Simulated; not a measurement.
```cif
data_nite2
_symmetry_space_group_name_H-M 'P 1'
_symmetry_Int_Tables_number 1
_cell_length_a 3.7949
_cell_length_b 3.7949
_cell_length_c 25.9098
_cell_angle_alpha 90.000
_cell_angle_beta 90.000
_cell_angle_gamma 120.000
_cell_volume 323.14
loop_
_atom_site_label
_atom_site_type_symbol
_atom_site_fract_x
_atom_site_fract_y
_atom_site_fract_z
_atom_site_occupancy
Te1 Te 0.66667 0.33333 0.34736 1
Ni2 Ni 0.00000 0.00000 0.39995 1
Te3 Te 0.33333 0.66667 0.45056 1
Te4 Te 0.66667 0.33333 0.54944 1
Ni5 Ni 0.00000 0.00000 0.60005 1
Te6 Te 0.33333 0.66667 0.65264 1
_calc_subject '1T-NiTe2 bilayer (AA) in a perpendicular field'
_calc_method 'plane-wave DFT, PBE-D3(BJ), built-in PAW (and 2 further levels or steps)'
_calc_program 'unnamed code'
_calc_settings_of_one_run 'cutoff 420 eV, 12×12×1 k-mesh, smearing width 0.02585 eV, 2 layers, stack 1T-NiTe2 bilayer (AA), PAW set soft 2'
_calc_cost '10 runs, 13 min in all on 4 threads of Arm Neoverse V1, shared host (the runs of this entry)'
_calc_notes 'The program’s warnings: xc potential rough in thin density. The main runs have no spin polarisation; a magnetic state could lie lower and would change these results. The field series itself is without spin-orbit coupling.'
_calc_gap_without_field 'none'
_calc_work_function_upper_face '4.54 eV'
_calc_equivalent_conductor_thickness_atoms_held '10.8 Å'
```

[Logs are printed without paths, hosts, clocks, repeated set-up lines and the standing remarks that a program may print on its own settings, such as how far it seeks lower states.]

[Hosts, paths, dates, database ids (printed as entryN), source tags and the programs' standing remarks are cut or masked in the printed files.]

[Maps of the electrostatic potential energy from the program leave out the sawtooth potential of an applied field or a dipole correction, so their vacuum need not be flat; planar profiles and work functions include it.]
